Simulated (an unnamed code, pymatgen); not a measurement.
# An unknown phase: cell and symmetry from its lines

The list is the powder pattern of one crystalline phase, taken with neutrons of λ = 1.622 Å. Its formula is CaZn7.

Calculated pattern (pymatgen): kinematic powder neutron diffraction, constant wavelength, bound coherent scattering lengths of natural elements, Lorentz factor 1/(sin² θ cos θ), nuclear scattering alone, isotropic B of 0.63 Å² (Zn) and 0.85 Å² (Ca). Listed are lines of intensity 0.1 or more between 10° and 75°.

```tsv
2θ (°)	d (Å)	I
17.687	5.2752	2.5
27.698	3.3882	0.2
35.815	2.6376	22.4
37.733	2.5080	0.2
41.961	2.2650	100.0
43.052	2.2102	21.9
46.886	2.0385	0.8
48.003	1.9938	1.4
53.003	1.8175	2.2
54.932	1.7584	0.5
57.204	1.6941	18.8
59.520	1.6339	3.2
64.359	1.5228	28.5
66.433	1.4805	1.5
67.327	1.4631	0.4
71.449	1.3890	0.4
72.225	1.3760	0.6
```

Q: What are the crystal system, the lattice parameters and the possible space groups?

A cell with hexagonal axes accounts for every line: 1/d² = 4(h² + hk + k²)/(3a²) + l²/c². Least squares over the listed lines gives 4/(3a²) = 0.035936 and 1/c² = 0.051175 Å⁻².

```
2θ (°)  1/d² obs  hkl  1/d² calc
17.687   0.03593  100    0.03594
27.698   0.08711  101    0.08711
35.815   0.14375  200    0.14374
37.733   0.15898  111    0.15898
41.961   0.19492  201    0.19492
43.052   0.20470  002    0.20470
46.886   0.24064  102    0.24063
48.003   0.25156  210    0.25155
53.003   0.30273  211    0.30273
54.932   0.32343  300    0.32343
57.204   0.34844  202    0.34844
59.520   0.37460  301    0.37460
64.359   0.43124  220    0.43123
66.433   0.45626  212    0.45625
67.327   0.46717  310    0.46717
71.449   0.51834  311    0.51835
72.225   0.52813  302    0.52812
```

Cell: a = 6.0912 Å, c = 4.4205 Å; volume 142.0 Å³.

In the true structure no condition holds for general hkl: the lattice is primitive. The space group sets no further condition on zones or rows. Absences alone leave P3, P-3, P312, P321, P3m1, P31m, P-31m, P-3m1, P6, P-6, P6/m, P622, P6mm, P-6m2, P-62m and P6/mmm; intensities must choose among them. The listed lines don't settle it: they also obey conditions that the true group lacks (for one, 00l: l=2n), since the lines that break them are weak, overlapped or out of range. Groups such as P6_3, P6_3/m and P6_322, each with conditions of its own, can't be excluded from this list.

In the model, 1 formula unit of CaZn7 fills the cell, 17.8 Å³ a site, density 5.82 g/cm³.

Structure used (CaZn7, P-6m2 (no. 187)):

```csv
site,atom,x,y,z
1e,Zn,2/3,1/3,0
3j,Zn,0.6333,0.8166,0
3k,Zn,0.4943,0.9886,1/2
1b,Ca,0,0,1/2
```

A made-up structure: cell and coordinates come from a PBE relaxation of a made-up starting structure.

Measured cost of the runs behind these results (CaZn7), all on 4 threads of Arm Neoverse V1, shared host:

| program | run | level | atoms | k-mesh | cutoff | wall time |
| --- | --- | --- | --- | --- | --- | --- |
| pymatgen | neutron powder pattern | – | – | – | – | 1.6 s |
| unnamed code | cell relaxation | PBE | 8 | 5×5×6 | 420 eV | 34 s |

[Logs are printed without paths, hosts, clocks, repeated set-up lines and the standing remarks that a program may print on its own settings, such as how far it seeks lower states.]

[A formula made up here can match a known compound.]
